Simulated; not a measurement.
**SnCl2 monolayer (1T): relaxing the cell for a phonon run**

Wanted: the relaxed cell of SnCl2 monolayer (1T).

Main program and level: unnamed code; DFT LDA, scalar-relativistic, plane waves, PAW.

## 1. The starting structure

The cell holds 3 atoms: 1 Sn and 2 Cl. Cell: a = 4.050 Å, b = 4.050 Å, c = 20.000 Å, α = 90.0°, β = 90.0°, γ = 120.0°. Vacuum lies along c.

## 2. A coarse first look

A quick single point on a coarse mesh tells whether the cell has a gap and how far it is from rest, which sets the k mesh and smearing that follow.

The program solves this slab on a cell height of its own, 29.2 Å, in place of the one typed.

input.yaml reads:

```yaml
crystal:
  lattice:
    - [4.05, 0.0, 0.0]
    - [-2.025, 3.5074, 0.0]
    - [0.0, 0.0, 20.0]
  atoms:
    - { symbol: Sn, position: [0.0, 0.0, 0.5] }
    - { symbol: Cl, position: [0.333333, 0.666667, 0.5675] }
    - { symbol: Cl, position: [0.666667, 0.333333, 0.4325] }
  periodic: [true, true, false]
kpoints:
  mp_grid: { grid: [6, 6, 1] }
hamiltonian:
  xc: lda
scf:
  occupations: { method: gaussian, width: 0.1 }
output:
  forces: true
  stress: true
  eigenvalues: true
```

On the command line:

```sh
$ dft run input.yaml --threads 8 --pin off --max-ram 14336MiB --backend cpu --events-out ev --progress --plain --runs-dir out
```

Numbers of over 12 decimals in the logs are rounded to 6 here.

The log of the run:

```text
[...]
--- Band table (eV; the first three rows and the last of 7) ---
  k-point 0: bands = [... 10 lower, -9.0477, -9.0477, -8.6808, -7.2363, -4.3806, -2.3546, -2.3546, -0.4788]
  k-point 1: bands = [... 10 lower, -9.2800, -8.8561, -8.6338, -6.6825, -3.7313, -2.4960, -1.9656, -0.1668]
  k-point 2: bands = [... 10 lower, -9.5010, -8.8234, -8.6668, -6.4616, -3.2633, -1.3583, -1.3055, 0.2535]
  k-point 6: bands = [... 10 lower, -10.1929, -8.7316, -8.7316, -5.9646, -1.4202, -1.3641, -1.3641, 0.9310]
[key lines of the parts left out:]
SCF converged after 7 iterations
Free energy (F): -7970.084871 eV
Fermi energy:    -5.170417 eV
P = ½ c Tr σ = 3.7046 N/m
```

The job ended after 0.52 s (8 threads of Intel Xeon 6975P-C (Granite Rapids), shared host; peak memory 0.71 GiB).

Numbers from this step:

| Quantity | Value |
| --- | --- |
| gap on the k-mesh | 1.584 eV |
| direct gap on mesh | 2.856 eV |
| area per atom | 4.735 Å² |

The coarse mesh shows a gap of 1.58 eV.

## 3. Coarse relaxation

A rough relaxation comes first, because large forces or stress need no tight tolerances yet.

The program solves this slab on a cell height of its own, 29.2 Å, in place of the one typed.

input.yaml: that of step 2 with these lines changed.

```diff
@@ -20 +20,6 @@
   eigenvalues: true
+relax:
+  adjacent_minimum: "off"
+  f_tol: 0.05
+  max_steps: 80
+  cell: { stress_2d_tol: 0.02 }
```

The log of the run:

```text
[...]
Crystal: 3 atoms, lattice volume = 414.785 Å³
Basis set: ecut = 420 eV, 8101 PW (Γ)
Bands: 18, of which v1, the nominal top of the filled ones, is band 14 counted from 1 (13 counted from 0)
Symmetry: 12 space group operations
[...]
k-points: 7 of 36
[...]
F+E_penalty+E_count = -7970.27080665 eV   max|allowed force component| = 1.421e-3 eV/Å   (the final SCF, on the basis selected at the relaxed cell)
  cell:  # Å, volume = 432.5706 Å³
    - [4.135917, 0, 0]
    - [-2.067958, 3.581809, 0]
    - [0, 0, 29.200000]
  atoms:
    - { symbol: Sn, position: [0, 0, 0.342466] }
    - { symbol: Cl, position: [0.333333, 0.666667, 0.393410] }
    - { symbol: Cl, position: [0.666667, 0.333333, 0.291521] }
[key lines of the parts left out:]
SCF converged after 6 iterations
Free energy (F): -7970.270807 eV
Fermi energy:    -5.659115 eV
P = ½ c Tr σ = 0.0042 N/m
```

Run time: 3.2 s. Hardware: 8 threads; peak memory 0.76 GiB.

The steps of the relaxation:

```
step  energy less that of the first step (eV)  largest force component (eV/Å)  volume (Å³)
   1                                   0.0000                          0.9102       414.79
   2                                  -0.1794                          0.1325       423.65
   3                                  -0.1837                          0.0176       424.13
   4                                  -0.1847                          0.0022       426.63
   5                                  -0.1855                          0.0074       431.98
   6                                  -0.1856                          0.0017       432.57
  7*                                  -0.1859                          0.0014       432.57
```

Relaxation steps marked * repeat the geometry before them on a plane-wave basis chosen anew for their cell, so energy and pressure can jump there.

Forces are held to the 12 operations that the run works with; a distortion that breaks them can't arise in this run.

```
cell as run  before  after  change
      a (Å)   4.050  4.136  +2.1 %
      b (Å)   4.050  4.136  +2.1 %
```

The atoms that moved most (Å, along periodic axes as changes of fractional coordinates times the final cell, across vacuum about the mean position):

```
atom     dx     dy      dz  length
 Cl2  0.000  0.000   0.138   0.138
 Cl3  0.000  0.000  -0.138   0.138
```

Final coordinates:

```
Sn Cl
1.0
     4.13592    0.00000    0.00000
    -2.06796    3.58181    0.00000
     0.00000    0.00000   29.20000
Sn Cl
1 2
Direct
  0.00000 0.00000 0.34247
  0.33333 0.66667 0.39341
  0.66667 0.33333 0.29152
```

This step gave:

- gap on the k-mesh: 2.098 eV
- direct gap on mesh: 2.931 eV
- area per atom: 4.938 Å²

The relaxation ends with a largest force component of 0.0014 eV/Å.

## 4. Relaxation

The cell and atoms are relaxed, since residual forces and stress would shift the frequencies.

input.yaml reads:

```yaml
crystal:
  lattice:
    - [4.135916528, 0.0, 0.0]
    - [-2.067958264, 3.5818087812, 0.0]
    - [0.0, 0.0, 29.2]
  atoms:
    - { symbol: Sn, position: [0.0, 0.0, 0.3424657534] }
    - { symbol: Cl, position: [0.3333333333, 0.6666666667, 0.3934100814] }
    - { symbol: Cl, position: [0.6666666667, 0.3333333333, 0.2915214255] }
  periodic: [true, true, false]
kpoints:
  mp_grid: { grid: [9, 9, 1] }
hamiltonian:
  xc: lda
scf:
  occupations: { method: gaussian, width: 0.02 }
output:
  forces: true
  stress: true
  eigenvalues: true
relax:
  adjacent_minimum: "off"
  f_tol: 0.005
  max_steps: 80
  cell: { stress_2d_tol: 0.02 }
```

The log of the run:

```text
[...]
Crystal: 3 atoms, lattice volume = 432.571 Å³
Basis set: ecut = 420 eV, 8305 PW (Γ)
Bands: 18, of which v1, the nominal top of the filled ones, is band 14 counted from 1 (13 counted from 0)
[... 1 set-up line as in the run before ...]
[...]
k-points: 12 of 81
[...]
SCF iter   1: F=—  HF=-7970.285398 eV  |F-HF|=—  |Δ(HF+E_count)|=         —  Δρ=2.80e-3  dr2=4.33e-2  ethr=1.77e-3  ⟨swp⟩=14.2  Hψ=1828  notcnv=0
[...]
SCF iter   7: F=-7970.270931 eV  HF=-7970.270931 eV  |F-HF|=2.57e-8  |Δ(HF+E_count)|=   1.16e-7  Δρ=3.20e-6  dr2=4.35e-8  ethr=3.57e-10  ⟨swp⟩=10.1  Hψ=1255  notcnv=0
SCF 1 converged in 7 iterations: F = -7970.270931 eV  dr2 = 4.35e-8
[...]
relax step   1: F+E_penalty+E_count = -7970.27093080 eV  Δ(F+E_penalty+E_count) = +0.000e0 eV  max|allowed force component| = 1.444e-3 eV/Å  Δτ_max = 0.0000 Å  P = +0.003 N/m  Ω = 432.571 Å³  fix = [c, alpha, beta]  reactions: c +0.000 N/m  (7 SCF iters, dr2 threshold 1.00e-7 eV, accepted)
[...]
SCF iter   7: F=-7970.270931 eV  HF=-7970.270931 eV  |F-HF|=3.09e-11  |Δ(HF+E_count)|=  1.82e-12  Δρ=1.51e-8  dr2=2.60e-12  ethr=1.00e-12  ⟨swp⟩=9.1  Hψ=1299  notcnv=0
SCF 2 converged in 7 iterations: F = -7970.270931 eV  dr2 = 2.60e-12
relax step   2: F+E_penalty+E_count = -7970.27093082 eV  Δ(F+E_penalty+E_count) = -1.810e-8 eV  max|allowed force component| = 1.466e-3 eV/Å  Δτ_max = 0.0000 Å  P = +0.003 N/m  Ω = 432.571 Å³  fix = [c, alpha, beta]  reactions: c +0.000 N/m  stress off target by 3.26e-3 N/m on what of the cell is left free  SCF on the basis re-selected at this cell (its energy is not comparable with the rows above)  (7 SCF iters)
[...]
SCF converged after 7 iterations
Free energy (F): -7970.270931 eV
[...]
Internal energy: -7970.270931 eV  (E = F + TS)
E sigma→0 (E₀):  -7970.270931 eV
Fermi energy:    -5.660670 eV
[...]
--- Forces (eV/Å), atoms counted from 1 ---
  atom   1  Sn     0.00000000     0.00000000     0.00000000
  atom   2  Cl    -0.00000000     0.00000000     0.00146576
  atom   3  Cl    -0.00000000    -0.00000000    -0.00146576
  max |Σ_I F_I| component: 5.55e-17 eV/Å
--- 2D stress c σ (N/m, compression-positive) ---
        0.003258      -0.000000       0.000000
       -0.000000       0.003258       0.000000
        0.000000       0.000000       0.000000
  P = ½ c Tr σ = 0.0033 N/m
--- Band table (eV; the first three rows and the last of 12) ---
  k-point 0: bands = [... 10 lower, -8.9256, -8.9256, -8.7807, -7.5431, -4.6118, -2.7183, -2.7183, -0.5115]
  k-point 1: bands = [... 10 lower, -9.0546, -8.8419, -8.7674, -7.2997, -4.2792, -2.9034, -2.5930, -0.3011]
  k-point 2: bands = [... 10 lower, -9.3355, -8.8096, -8.7577, -7.0267, -3.7962, -2.8137, -2.3127, -0.0205]
  k-point 11: bands = [... 10 lower, -10.0586, -8.8318, -8.8318, -6.7097, -2.3739, -2.3739, -2.0054, 0.9954]
--- Relaxed structure (1 steps of the walk, 1 accepted, 1 SCFs on fresh bases) ---
[...]
cell:  # Å, volume = 432.5706 Å³
    - [4.135917, 0.0, 0.0]
    - [-2.067958, 3.581809, 0.0]
    - [0.0, 0.0, 29.2]
  atoms:
    - { symbol: Sn, position: [0.0, 0.0, 0.342466] }
    - { symbol: Cl, position: [0.333333, 0.666667, 0.393410] }
    - { symbol: Cl, position: [0.666667, 0.333333, 0.291521] }
```

Elapsed: 1.5 s, on 8 threads; peak memory 0.9 GiB; 9.2 s of CPU time.

Little changed from the start: no atom moved by 0.005 Å and no cell edge by 0.1 %.

## 5. Relaxing to small forces for the phonons

Phonons need a cell at rest on their own settings, so the relaxation is repeated with tight tolerances on forces and stress on the k mesh and occupations of the first response run.

input.yaml, the sections that differ from step 4:

```yaml
scf:
  occupations: { method: fixed }
output:
  forces: true
  stress: true
  eigenvalues: true
  write_density: true
  write_potential: true
  elf: true
  volumetric_format: npy
relax:
  adjacent_minimum: "off"
  f_tol: 0.001
  max_steps: 60
  cell: { stress_2d_tol: 0.002 }
# crystal, kpoints, hamiltonian: as in step 4
```

The log of the run:

```text
[...]
Crystal: 3 atoms, lattice volume = 432.571 Å³
Basis set: ecut = 420 eV, 8305 PW (Γ)
Bands: 18, of which v1, the nominal top of the filled ones, is band 14 counted from 1 (13 counted from 0)
[... 1 set-up line as in the run before ...]
[...]
k-points: 12 of 81
[...]
--- Relaxed structure (3 steps of the walk, 3 accepted, 1 SCFs on fresh bases) ---
[...]
cell:  # Å, volume = 432.5514 Å³
    - [4.135825, 0.0, 0.0]
    - [-2.067912, 3.581729, 0.0]
    - [0.0, 0.0, 29.2]
  atoms:
    - { symbol: Sn, position: [0, 0.0, 0.342466] }
    - { symbol: Cl, position: [0.333333, 0.666667, 0.393425] }
    - { symbol: Cl, position: [0.666667, 0.333333, 0.291507] }
[key lines of the parts left out:]
SCF converged after 10 iterations
Free energy (F): -7970.270932 eV
Fermi energy:    -6.711048 eV
P = ½ c Tr σ = -0.0008 N/m
```

Run time: 2.8 s. Hardware: 8 threads; peak memory 0.94 GiB; 18 s of CPU time.

Little changed from the start: no atom moved by 0.005 Å and no cell edge by 0.1 %.

This step gave:

| Property | Result |
| --- | --- |
| gap on the k-mesh | 2.099 eV |

Electrostatic potential energy in the ac plane at fractional y = 0.000, with atoms of Sn within 0.2 Å of it. With pseudopotentials it is smooth inside the atoms' cores, unlike the true potential.

Ten even steps from '_' (-10 eV) to '@' (0 eV), each cell a mean:
```
@@@@@@@@@@@@@@@@@@@@@@@@@@@@
@@@@@@@@@@@@@@@@@@@@@@@@@@@@
@@@@@@@@@@@@@@@@@@@@@@@@@@@@
@@@@@@@@@@@@@@@@@@@@@@@@@@@@
@@@@@@@@@@@@@@@@@@@@@@@@@@@@
@@@@@@@@@@@@@@@@@@@@@@@@@@@@
@@@@@@@@@@@@@@@@@@@@@@@@@@@@
@@@@@@@@@@@@@@@@@@@@@@@@@@@@
@@@@@@@@@@@@@@@@@@@@@@@@@@@@
@@@@@@@@@@@@@@@@@@@@@@@@@@@@
@@@@@@@@@@@@@@@@@@@@@@@@@@@@
@@@@@@@@@@@@@@@@@@@@@@@@@@@@
@@@@@@@@@@@@@@@@@@@@@@@@@@@@
@@@@@@@@@@@@@@@@@@@@@@@@@@@@
--==++**####****####**++====
##**____::++####**==____..**
::..::--++**********==::..::
%%%%%%%%%%%%%%%%%%%%%%%%%%%%
@@@@@@@@@@@@@@@@@@@@@@@@@@@@
@@@@@@@@@@@@@@@@@@@@@@@@@@@@
@@@@@@@@@@@@@@@@@@@@@@@@@@@@
@@@@@@@@@@@@@@@@@@@@@@@@@@@@
@@@@@@@@@@@@@@@@@@@@@@@@@@@@
@@@@@@@@@@@@@@@@@@@@@@@@@@@@
```
Columns run along a (4.1 Å; values clipped at the 3rd and 97th percentile), rows up along c (29.2 Å). Atoms in or near the plane, at fractional coordinates: Sn at (0.00, 0.34).

Valence density in the ac plane at fractional y = 0.000, with atoms of Sn within 0.2 Å of it. It is the smooth field of the valence electrons, not physical close to the nuclei.

Ten steps, logarithmic in the rise over the least value, from '0' (0.00 × 1e0 e/Å³) to '9' (8.99 × 1e0 e/Å³), each cell a mean:
```
00000000000000
00000000000000
00000000000000
00000000000000
00000000000000
00000000000000
00000000000000
00000000000000
00000000000000
00000000000000
00000000000000
00000000000000
00000000000000
00000000000000
22111222221112
99642111113479
65322222222245
00001111110000
00000000000000
00000000000000
00000000000000
00000000000000
00000000000000
00000000000000
```
Columns run along a (4.1 Å), rows up along c (29.2 Å). Atoms in or near the plane, at fractional coordinates: Sn at (0.00, 0.34).

ELF in the ac plane at fractional y = 0.000, with atoms of Sn within 0.2 Å of it. It is the smooth field of the valence electrons, not physical close to the nuclei.

Ten even steps from '_' (0.00) to '@' (0.68), each cell a mean:
```
____________________________
____________________________
____________________________
____________________________
____________________________
____________________________
____________________________
____________________________
____________________________
____________________________
____________________________
____________________________
____________________________
________::==++++++--..______
--::::::==##@@@@%%**--::::--
....====--::::::::::==++--..
====------==**##**==----====
______..==**%%%%%%**--..____
__________........__________
____________________________
____________________________
____________________________
____________________________
____________________________
```
Columns run along a (4.1 Å), rows up along c (29.2 Å). Atoms in or near the plane, at fractional coordinates: Sn at (0.00, 0.34).

The largest force component left is 0.016 meV/Å, within the tolerances set.

## 6. Summary of results

* space group after relaxation (within 0.01 Å): P-3m1
* lattice constant a: 4.136 Å
* lattice constant b: 4.136 Å
* area per atom: 4.94 Å²
* gap on the k-mesh: 2.10 eV

The largest force component left is 0.016 meV/Å, within the tolerances set. The relaxation keeps the symmetry of its start, so it says nothing on stability against lower symmetry. Spin-orbit coupling is left out, which can matter for the heavy elements here. The starting cell was built on a prototype and not taken from a measurement.

[Logs are printed without paths, hosts, clocks, repeated set-up lines and the standing remarks that a program may print on its own settings, such as how far it seeks lower states.]

[Hosts, paths, dates, database ids (printed as entryN), source tags and the programs' standing remarks are cut or masked in the printed files.]
